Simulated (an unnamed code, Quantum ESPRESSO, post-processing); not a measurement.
# Thickness dependence of honeycomb GaAs, part 4 of 8

Aim: screening, gap and ionisation potential of honeycomb GaAs against the number of layers.

Quantum ESPRESSO 7.5; plane-wave DFT, vdW-DF-cx, GBRV ultrasoft pseudopotentials made under PBE; geometry by the unnamed code with PAW datasets.

So far. Step 3 (Ground state, 1 layer: no field): The run needed 13 iterations to bring the estimated error under 1e-09 Ry; the largest force on any atom, held or free, is 0.01 eV/Å. Step 6 (Potential by pp.x, 1 layer): The slope in the vacuum is 0.100 eV/Å for an applied 0.10 V/Å, as it should be.

## 7. Band structure, 1 layer: no field (continued)

Band numbers count within the set of bands kept for display. The electronic bands at the labelled points (eV, zero at the highest filled level of the SCF mesh; v1 is the highest filled band, c1 the lowest empty one):

| point | v3 | v2 | v1 | c1 | c2 | c3 | c4 |
| --- | --- | --- | --- | --- | --- | --- | --- |
| Γ | -2.51 | -0.12 | -0.12 | 1.02 | 3.23 | 4.78 | 5.01 |
| halfway | -3.96 | -1.41 | -0.94 | 2.48 | 3.45 | 5.04 | 5.48 |
| M | -5.94 | -1.52 | -0.51 | 1.72 | 2.69 | 6.19 | 6.88 |
| halfway | -5.93 | -2.48 | -0.25 | 1.87 | 4.11 | 6.06 | 6.81 |
| K | -5.99 | -3.11 | 0.00 | 1.78 | 5.47 | 6.43 | 7.01 |
| halfway | -4.33 | -1.56 | -1.22 | 2.89 | 4.19 | 4.70 | 5.62 |
| Γ | -2.51 | -0.12 | -0.12 | 1.02 | 3.23 | 4.78 | 5.01 |

The electronic bands as a text plot (rows in eV, shown from -6.0 to 4.9 only):

```
    4.7 |++++++++                   +           +++++++++++++++++
    4.2 |                          +                ++
    3.8 |                         +                   ++++
    3.3 |+++++++++++++++         +                        +++++++
    2.9 |               +++++++++                 ++++++++
    2.4 |      +++++++++                      ++++        ++
    2.0 |   +++         +++++ ++++++++++++++++              ++
    1.5 | ++                 +                                ++
    1.1 |+                                                      +
    0.6 |
    0.1 |                              *****
   -0.3 |******              **********     ****          *******
   -0.8 |   *  *****    *****                   ****    **
   -1.2 |    **   *******                           ****  ****
   -1.7 |      ***       ********                   **  **
   -2.1 |                        **             ****
   -2.6 |******                    **         **          *******
   -3.0 |      **                    *********          **
   -3.5 |        *
   -3.9 |         **                                  **
   -4.4 |           **                              **
   -4.9 |             **                          **
   -5.3 |               *                       **
   -5.8 |                ***********************
         Γ                   M           K                      Γ
```

Along this path the valence top lies at K and the conduction bottom at Γ.

## 8. Polarisability from the dipole between 0 and 0.1 V/A, 1 layer

Read from the output:

| Quantity | Value |
| --- | --- |
| change of slope in the vacuum | 0.09999 eV/Å |
| polarisability a cell | 3.649 Å³ |
| sheet polarisability 4πα/A | 3.235 Å |

Table of change of the potential energy, second field less first by z:

z (Å), change of the potential energy, second field less first (eV) and a bar from the least value:
```
        0     -0.360 ######
        1     -0.619 
        2     -0.519 ##
        3     -0.419 #####
        4     -0.319 #######
        5     -0.219 #########
        6     -0.122 ############
        7     -0.039 ##############
        8     -0.005 ##############
        9      0.001 ###############
       10      0.009 ###############
       11      0.068 ################
       12      0.159 ##################
       13      0.258 #####################
       14      0.358 #######################
       15      0.458 #########################
       16      0.558 ############################
       17      0.652 ##############################
```

## 9. Geometry from the unnamed code, 2 layers

Level of this step: plane-wave DFT, PBE-D3(BJ), unnamed-code PAW (unnamed code).

System of this step: honeycomb GaAs, 2 layers, AA' stacking. The cell holds 4 atoms: 2 As and 2 Ga. Its edges and angles: a = 4.050 Å, b = 4.050 Å, c = 21.460 Å, α = 90.0°, β = 90.0°, γ = 120.0°. It derives from GaAs. Vacuum lies along c.

Contents of input.yaml:

```yaml
crystal:
  lattice:
    - [4.05, 0.0, 0.0]
    - [-2.025, 3.5074028853, 0.0]
    - [0.0, 0.0, 21.46]
  atoms:
    - { symbol: As, position: [0.6666666667, 0.3333333333, 0.3960857409] }
    - { symbol: Ga, position: [0.3333333333, 0.6666666667, 0.4231127679] }
    - { symbol: As, position: [0.3333333333, 0.6666666667, 0.5768872321] }
    - { symbol: Ga, position: [0.6666666667, 0.3333333333, 0.6039142591] }
kpoints:
  mp_grid: { grid: [6, 6, 1] }
hamiltonian:
  xc: pbe
  dispersion: d3bj
scf:
  occupations: { method: fermi_dirac, width: 0.05 }
  convergence: { dr2_threshold: 1.0e-08 }
efield:
  axis: 3
  dipole_correction: true
  ramp_position: 0.97
  ramp_width: 0.04
relax:
  f_tol: 0.01
  cell: { fix: [c, alpha, beta] }
output:
  write_potential: true
  write_density: true
  volumetric_format: npy
```

Command:

```
$ dft run input.yaml --threads 4 --pin off --max-ram 8192MiB --backend cpu --events-out ev --progress --plain --runs-dir out
```

Numbers of over 12 decimals in the logs are rounded to 6 here.

The log of the run:

```text
[...]
Crystal: 4 atoms, lattice volume = 304.839 Å³
Basis set: ecut = 420 eV, 5951 PW (Γ), exchange–correlation on 60×60×288 points (8 copies of the dense FFT grid, shifted against one another)
Bands: 34, of which v1, the nominal top of the filled ones, is band 28 counted from 1 (27 counted from 0)
Symmetry: 6 space group operations
[...]
k-points: 7 of 36 (time reversal used)
[...]
SCF iter   1: F=—  HF=-17278.971062 eV  |F-HF|=—  |Δ(HF+E_count)|=         —  Δρ=2.53e-3  dr2=2.40e-1  ethr=1.77e-3  p=0.072 e·Å  D=4.27e-2 V/Å  ΔV_dip=-0.92 eV  dr2_dipole=9.97e-2  V_vac-E_F(+/−)=4.13/5.05 eV  ⟨swp⟩=6.9  Hψ=1003  notcnv=0
[...]
SCF iter  11: F=-17278.922302 eV  HF=-17278.922302 eV  |F-HF|=5.60e-10  |Δ(HF+E_count)|=   1.47e-8  Δρ=6.59e-7  dr2=3.59e-9  ethr=1.79e-11  p=0.151 e·Å  D=8.95e-2 V/Å  ΔV_dip=-1.92 eV  dr2_dipole=6.34e-10  V_vac-E_F(+/−)=3.66/5.58 eV  ⟨swp⟩=8.0  Hψ=1396  notcnv=0
SCF 1 converged in 11 iterations: F = -17278.922302 eV  dr2 = 3.59e-9
[...]
relax step   1: F+E_penalty+E_count = -17278.92230243 eV  Δ(F+E_penalty+E_count) = +0.000e0 eV  max|allowed force component| = 2.713e-1 eV/Å  Δτ_max = 0.0000 Å  P = -0.334 GPa  Ω = 304.839 Å³  fix = [c, alpha, beta]  reactions: c -0.373 GPa  (11 SCF iters, accepted)
Crystal: 4 atoms, lattice volume = 301.629 Å³
Basis set: ecut = 420 eV, 5927 PW (Γ), exchange–correlation on 60×60×288 points (8 copies of the dense FFT grid, shifted against one another)
[...]
SCF iter   9: F=-17279.002667 eV  HF=-17279.002667 eV  |F-HF|=5.97e-9  |Δ(HF+E_count)|=   8.44e-8  Δρ=1.64e-6  dr2=8.32e-9  ethr=1.79e-11  p=0.159 e·Å  D=9.52e-2 V/Å  ΔV_dip=-2.04 eV  dr2_dipole=7.66e-10  V_vac-E_F(+/−)=3.49/5.53 eV  ⟨swp⟩=7.0  Hψ=1619  notcnv=0
SCF 2 converged in 9 iterations: F = -17279.002667 eV  dr2 = 8.32e-9
relax step   2: F+E_penalty+E_count = -17279.00266711 eV  Δ(F+E_penalty+E_count) = -8.036e-2 eV  max|allowed force component| = 2.548e-1 eV/Å  Δτ_max = 0.1901 Å  P = -0.050 GPa  Ω = 301.629 Å³  energy of the carried Pulay correction = +1.987e-4 eV  fix = [c, alpha, beta]  reactions: c -0.309 GPa  (9 SCF iters, accepted)
Crystal: 4 atoms, lattice volume = 302.769 Å³
[...]
SCF iter   9: F=-17279.014525 eV  HF=-17279.014525 eV  |F-HF|=4.87e-9  |Δ(HF+E_count)|=   3.01e-8  Δρ=4.21e-7  dr2=6.53e-10  ethr=1.79e-11  p=0.160 e·Å  D=9.58e-2 V/Å  ΔV_dip=-2.06 eV  dr2_dipole=1.37e-10  V_vac-E_F(+/−)=3.41/5.47 eV  ⟨swp⟩=8.4  Hψ=1504  notcnv=0
SCF 3 converged in 9 iterations: F = -17279.014525 eV  dr2 = 6.53e-10
relax step   3: F+E_penalty+E_count = -17279.01452483 eV  Δ(F+E_penalty+E_count) = -1.186e-2 eV  max|allowed force component| = 3.564e-1 eV/Å  Δτ_max = 0.1947 Å  P = +0.134 GPa  Ω = 302.769 Å³  energy of the carried Pulay correction = +1.279e-4 eV  fix = [c, alpha, beta]  reactions: c +0.410 GPa  (9 SCF iters, accepted)
[...]
relax step   4: F+E_penalty+E_count = -17278.97756692 eV  Δ(F+E_penalty+E_count) = +3.696e-2 eV  max|allowed force component| = 4.176e-1 eV/Å  Δτ_max = 0.1394 Å  P = +0.683 GPa  Ω = 300.855 Å³  energy of the carried Pulay correction = +2.469e-4 eV  fix = [c, alpha, beta]  (8 SCF iters, rejected (line search))
[...]
relax step   5: F+E_penalty+E_count = -17279.03476554 eV  Δ(F+E_penalty+E_count) = -2.024e-2 eV  max|allowed force component| = 4.479e-2 eV/Å  Δτ_max = 0.0694 Å  P = +0.067 GPa  Ω = 303.671 Å³  energy of the carried Pulay correction = +7.208e-5 eV  fix = [c, alpha, beta]  reactions: c +0.053 GPa  (8 SCF iters, accepted)
[...]
relax step   6: F+E_penalty+E_count = -17279.03556015 eV  Δ(F+E_penalty+E_count) = -7.946e-4 eV  max|allowed force component| = 2.854e-2 eV/Å  Δτ_max = 0.0164 Å  P = -0.004 GPa  Ω = 304.514 Å³  energy of the carried Pulay correction = +2.003e-5 eV  fix = [c, alpha, beta]  reactions: c -0.025 GPa  (6 SCF iters, accepted)
[...]
relax step   7: F+E_penalty+E_count = -17279.03576312 eV  Δ(F+E_penalty+E_count) = -2.030e-4 eV  max|allowed force component| = 4.772e-2 eV/Å  Δτ_max = 0.0353 Å  P = -0.027 GPa  Ω = 306.065 Å³  energy of the carried Pulay correction = -7.536e-5 eV  fix = [c, alpha, beta]  reactions: c -0.042 GPa  (7 SCF iters, accepted)
[...]
relax step   8: F+E_penalty+E_count = -17279.03618550 eV  Δ(F+E_penalty+E_count) = -4.224e-4 eV  max|allowed force component| = 1.777e-2 eV/Å  Δτ_max = 0.0113 Å  P = -0.001 GPa  Ω = 305.416 Å³  energy of the carried Pulay correction = -3.553e-5 eV  fix = [c, alpha, beta]  reactions: c -0.018 GPa  (6 SCF iters, accepted)
[...]
relax step   9: F+E_penalty+E_count = -17279.03624462 eV  Δ(F+E_penalty+E_count) = -5.912e-5 eV  max|allowed force component| = 3.612e-3 eV/Å  Δτ_max = 0.0044 Å  P = -0.003 GPa  Ω = 305.515 Å³  energy of the carried Pulay correction = -4.156e-5 eV  fix = [c, alpha, beta]  reactions: c -0.015 GPa  (6 SCF iters, accepted)
[...]
SCF iter   5: F=-17279.036303 eV  HF=-17279.036302 eV  |F-HF|=2.94e-7  |Δ(HF+E_count)|=   1.49e-6  Δρ=3.50e-7  dr2=1.61e-9  ethr=9.21e-12  p=0.161 e·Å  D=9.56e-2 V/Å  ΔV_dip=-2.05 eV  dr2_dipole=4.42e-11  V_vac-E_F(+/−)=3.58/5.63 eV  ⟨swp⟩=7.6  Hψ=1467  notcnv=0
SCF 10 converged in 5 iterations: F = -17279.036303 eV  dr2 = 1.61e-9
relax step  10: F+E_penalty+E_count = -17279.03630275 eV  Δ(F+E_penalty+E_count) = -5.813e-5 eV  max|allowed force component| = 3.619e-3 eV/Å  Δτ_max = 0.0000 Å  P = -0.003 GPa  Ω = 305.515 Å³  fix = [c, alpha, beta]  reactions: c -0.014 GPa  stress off target by 3.31e-3 GPa on what of the cell is left free  SCF on the basis re-selected at this cell (its energy is not comparable with the rows above)  (5 SCF iters)
basis re-selected at this cell: Δ(F+E_penalty+E_count) = -5.813e-5 eV, ΔP = +0.000 GPa vs the last step (what re-selecting the basis moved, of the pressure what is left beyond the Pulay correction that the steps carried, after the strain that the cell walked since its last selection, with what the two solves' SCF thresholds leave and, on support functions, any second-order correction that the steps lacked; it is no m [...]
WARN: The input density's exchange-correlation potential varies sharply where the density is thin. Do not read a vacuum level from v_tot or v_xc, or from such a field of the output density. On a cell that repeats whose density bears no net charge and no dipole along the vacuum's axis use v_es (v_loc + v_h of the components); under efield.dipole_correction with no amplitude use v_es + v_field, which holds any external [...]
SCF converged after 5 iterations
an eigenvalue changed by more than its tolerance at an iteration that met the thresholds in force, so the SCF went on 1 time: the last check found none over its tolerance
Free energy (F): -17279.036303 eV
[...]
Internal energy: -17279.031449 eV  (E = F + TS)
E sigma→0 (E₀):  -17279.033876 eV
Entropy (-TS):   -0.004854 eV (-1.214 meV/atom)
Fermi energy:    -0.799476 eV
Dipole field:    D = 0.095548 V/Å  (p = 0.161321 e·Å, saw-weighted, corrected)
Work function:   Φ+ = 3.5804 eV   Φ− = 5.6309 eV
[...]
--- Forces (eV/Å), atoms counted from 1 ---
  atom   1  As     0.00000000     0.00000000     0.00353346
  atom   2  Ga     0.00000000    -0.00000000     0.00298472
  atom   3  As     0.00000000    -0.00000000    -0.00289549
  atom   4  Ga     0.00000000     0.00000000    -0.00361726
  max |Σ_I F_I| component: 5.43e-6 eV/Å
--- Stress (GPa, compression-positive) ---
        0.003311       0.000000       0.000000
        0.000000       0.003311       0.000000
        0.000000       0.000000      -0.014362
  P = ⅓ Tr σ = -0.0026 GPa (-0.026 kbar)
--- Band table (eV; the first three rows and the last of 7) ---
  k-point 0: bands = [... 24 lower, -2.5039, -2.5039, -0.9301, -0.8068, -0.8068, 0.3020, 1.5541, 2.6815, ... 2 higher]
  k-point 1: bands = [... 24 lower, -3.0450, -2.9549, -1.7046, -1.2454, 0.3301, 0.9685, 2.1882, 2.6706, ... 2 higher]
  k-point 2: bands = [... 24 lower, -3.7851, -3.6259, -1.8991, -1.2794, -0.1717, 0.6055, 1.8805, 3.3045, ... 2 higher]
  k-point 6: bands = [... 24 lower, -5.4888, -3.7664, -2.8801, -1.3923, 0.2717, 2.2729, 2.9236, 4.1057, ... 2 higher]
--- Relaxed structure (9 steps of the walk, 8 accepted, 1 SCFs on fresh bases) ---
[...]
cell:  # Å, volume = 305.5146 Å³
    - [4.054486, 0.0, 0]
    - [-2.027243, 3.511288, 0]
    - [0, 0, 21.46]
  atoms:
    - { symbol: As, position: [0.666667, 0.333333, 0.405866] }
    - { symbol: Ga, position: [0.333333, 0.666667, 0.439344] }
    - { symbol: As, position: [0.333333, 0.666667, 0.566028] }
    - { symbol: Ga, position: [0.666667, 0.333333, 0.588762] }
```

The job ended after 19 s (4 threads of Intel Xeon Platinum 8259CL at 2.50GHz (Skylake/Cascade Lake), shared host; peak memory 0.67 GiB; 69 s of CPU time).

The steps of the relaxation:

| step | energy less that of the first step (eV) | largest force component (eV/Å) | pressure (GPa) | volume (Å³) |
| --- | --- | --- | --- | --- |
| 1 | 0.0000 | 0.2713 | -0.33 | 304.84 |
| 2 | -0.0804 | 0.2548 | -0.05 | 301.63 |
| 3 | -0.0922 | 0.3564 | 0.13 | 302.77 |
| 4 | -0.0553 | 0.4176 | 0.68 | 300.85 |
| 5 | -0.1125 | 0.0448 | 0.07 | 303.67 |
| 6 | -0.1133 | 0.0285 | 0.00 | 304.51 |
| 7 | -0.1135 | 0.0477 | -0.03 | 306.07 |
| 8 | -0.1139 | 0.0178 | 0.00 | 305.42 |
| 9 | -0.1139 | 0.0036 | 0.00 | 305.51 |
| 10* | -0.1140 | 0.0036 | 0.00 | 305.51 |

Relaxation steps marked * repeat the geometry before them on a plane-wave basis chosen anew for their cell, so energy and pressure can jump there. Relaxation step 4 was tried and not accepted.

| cell as run | before | after | change |
| --- | --- | --- | --- |
| a (Å) | 4.050 | 4.054 | +0.1 % |
| b (Å) | 4.050 | 4.054 | +0.1 % |

The atoms that moved most (Å, along periodic axes as changes of fractional coordinates times the final cell, across vacuum about the mean position):

| atom | dx | dy | dz | length |
| --- | --- | --- | --- | --- |
| Ga2 | 0.000 | 0.000 | 0.348 | 0.348 |
| Ga4 | 0.000 | 0.000 | -0.325 | 0.325 |
| As3 | 0.000 | 0.000 | -0.233 | 0.233 |
| As1 | 0.000 | 0.000 | 0.210 | 0.210 |

Final coordinates:

```xyz
4
Lattice="4.0545 0.0000 0.0000 -2.0272 3.5113 0.0000 0.0000 0.0000 21.4600" Properties=species:S:1:pos:R:3
As    2.0272    1.1704    8.7099
Ga    0.0000    2.3409    9.4283
As    0.0000    2.3409   12.1470
Ga    2.0272    1.1704   12.6348
```

This step gave:

```
free energy                     : -17279.0363 eV
energy at zero smearing         : -17279.0339 eV
smearing term TS                : 0.004854 eV
Fermi energy                    : -0.7995 eV
work function of the upper face : 3.580 eV
work function of the lower face : 5.631 eV
dipole along the normal         : 0.1613 e·Å
```

## 10. Self-consistent run, 2 layers: no field

Level of this step: plane-wave DFT, vdW-DF-cx, GBRV ultrasoft pseudopotentials made under PBE (Quantum ESPRESSO 7.5). input_dft overrides the functional of the files.

Contents of n2.f0.in:

```
&control
  prefix = 'n2.f0'
  outdir = './out'
  pseudo_dir = './pseudo'
  calculation = 'scf'
  tprnfor = .true.
  tefield = .true.
  dipfield = .true.
/
&system
  ibrav = 0
  nat = 4
  ntyp = 2
  ecutwfc = 40
  ecutrho = 200
  input_dft = 'vdw-df-cx'
  occupations = 'smearing'
  smearing = 'fd'
  degauss = 0.004
  edir = 3
  emaxpos = 0.97
  eopreg = 0.04
  eamp = 0.0
  nbnd = 28
/
&electrons
  conv_thr = 1e-09
  mixing_beta = 0.4
  electron_maxstep = 120
  mixing_mode = 'plain'
/
ATOMIC_SPECIES
  As  74.9216  as_pbe_v1.uspp.F.UPF
  Ga  69.7230  ga_pbe_v1.4.uspp.F.UPF
CELL_PARAMETERS angstrom
  4.05448571907376 0.00000000000000 0.00000000000000
  -2.02724285953688 3.51128763199909 -0.00000000000000
  0.00000000000000 -0.00000000000000 21.46000000000000
ATOMIC_POSITIONS crystal
  As  0.666666666667 0.333333333333 0.405866006276
  Ga  0.333333333333 0.666666666667 0.439343918656
  As  0.333333333333 0.666666666667 0.566027576548
  Ga  0.666666666667 0.333333333333 0.588762498520
K_POINTS automatic
  6 6 1 0 0 0
```

Command:

```
$ OMP_NUM_THREADS=1 mpirun -n 4 pw.x -nk 2 -in n2.f0.in > n2.f0.out
```

The log of the run:

```text
[banner, memory and clock lines left out]
Program PWSCF v.7.5 starts
[...]
number of electrons       =        48.00
     number of Kohn-Sham states=           28
     kinetic-energy cutoff     =      40.0000  Ry
     charge density cutoff     =     200.0000  Ry
[...]
number of k points=    20  Fermi-Dirac smearing, width (Ry)=  0.0040
[...]
Dense  grid:    98379 G-vectors     FFT dimensions: (  36,  36, 192)
[...]
negative rho (up, down):  3.139E-03 0.000E+00
[...]
Starting wfcs are   32 randomized atomic wfcs
[...]
negative rho (up, down):  5.087E-04 0.000E+00
[...]
estimated scf accuracy    <      23.69005177 Ry
[...]
negative rho (up, down):  3.064E-04 0.000E+00
[...]
estimated scf accuracy    <      38.83273097 Ry
[...]
negative rho (up, down):  2.182E-04 0.000E+00
[...]
estimated scf accuracy    <      67.03999565 Ry
[...]
negative rho (up, down):  1.771E-04 0.000E+00
[...]
estimated scf accuracy    <       1.08564252 Ry
[...]
negative rho (up, down):  1.810E-04 0.000E+00
[...]
estimated scf accuracy    <       0.62226884 Ry
[...]
negative rho (up, down):  2.273E-04 0.000E+00
[...]
estimated scf accuracy    <       0.20456035 Ry
[...]
negative rho (up, down):  2.513E-04 0.000E+00
[...]
estimated scf accuracy    <       0.00854683 Ry
[...]
negative rho (up, down):  2.631E-04 0.000E+00
[...]
estimated scf accuracy    <       0.00391461 Ry
[...]
negative rho (up, down):  2.925E-04 0.000E+00
[...]
estimated scf accuracy    <       0.00161126 Ry
[...]
negative rho (up, down):  3.686E-04 0.000E+00
[...]
estimated scf accuracy    <       0.00006455 Ry
[...]
negative rho (up, down):  4.049E-04 0.000E+00
[...]
estimated scf accuracy    <       0.00002583 Ry
[...]
negative rho (up, down):  4.506E-04 0.000E+00
[...]
estimated scf accuracy    <       0.00000128 Ry
[...]
negative rho (up, down):  4.665E-04 0.000E+00
[...]
estimated scf accuracy    <       0.00000043 Ry
[...]
negative rho (up, down):  4.634E-04 0.000E+00
[...]
estimated scf accuracy    <       0.00000004 Ry
[...]
negative rho (up, down):  4.627E-04 0.000E+00
[...]
Total length         38.9314 bohr
[...]
estimated scf accuracy    <          5.2E-09 Ry
[...]
negative rho (up, down):  4.609E-04 0.000E+00
[...]
Computed dipole along edir(3) :
        Dipole                0.2951 Ry au,          0.7501 Debye
        Dipole field          0.0018 Ry au,
        Potential amp.       -0.1401 Ry
        Total length         38.9314 bohr
[...]
the Fermi energy is    -1.1868 ev
!    total energy              =    -909.25367817 Ry
     estimated scf accuracy    <          4.1E-10 Ry
     smearing contrib. (-TS)   =      -0.00038465 Ry
     internal energy E=F+TS    =    -909.25329353 Ry
[...]
one-electron contribution =   -2845.22997568 Ry
     hartree contribution      =    1422.27100817 Ry
     xc contribution           =    -157.85598197 Ry
     ewald contribution        =     671.56112508 Ry
     electric field correction =       0.00053086 Ry
     convergence has been achieved in  16 iterations
     negative rho (up, down):  4.609E-04 0.000E+00
[...]
Total force =     0.002014     Total SCF correction =     0.000149
[...]
```

Read from the output:

```
free energy                          : -12371.0265 eV
energy at zero smearing              : -12371.0239 eV
Fermi energy                         : -1.187 eV
dipole along the normal              : 0.1562 e·Å
valence top, on the run's zero       : -1.190 eV
conduction bottom, on the run's zero : -1.190 eV
gap by band count                    : 2.04e-6 eV
```

By band count these two levels touch or overlap: there is no gap, and they are no band edges.

## 11. Potential by pp.x, 2 layers

Contents of n2.f0.pot.in:

```
&inputpp
  prefix = 'n2.f0'
  outdir = './out'
  filplot = 'n2.f0.pot.dat'
  plot_num = 11
/
```

Command:

```
$ OMP_NUM_THREADS=1 mpirun -n 4 pp.x -in n2.f0.pot.in > n2.f0.pot.out
```

This step gave:

* work function of the upper face: 3.749 eV
* slope of the potential above: 1.51e-4 eV/Å
* upper vacuum line continued to the top atoms, over the Fermi level: 3.748 eV
* work function of the lower face: 5.734 eV
* slope of the potential below: -6.76e-5 eV/Å
* lower vacuum line continued to the bottom atoms, over the Fermi level: 5.733 eV

(Part 4 of 8 ends here.)

[Logs are printed without paths, hosts, clocks, repeated set-up lines and the standing remarks that a program may print on its own settings, such as how far it seeks lower states.]

[Hosts, paths, dates, database ids (printed as entryN), source tags and the programs' standing remarks are cut or masked in the printed files.]

[Maps of the electrostatic potential energy from the unnamed code leave out the sawtooth potential of an applied field or a dipole correction, so their vacuum need not be flat; planar profiles and work functions include it.]
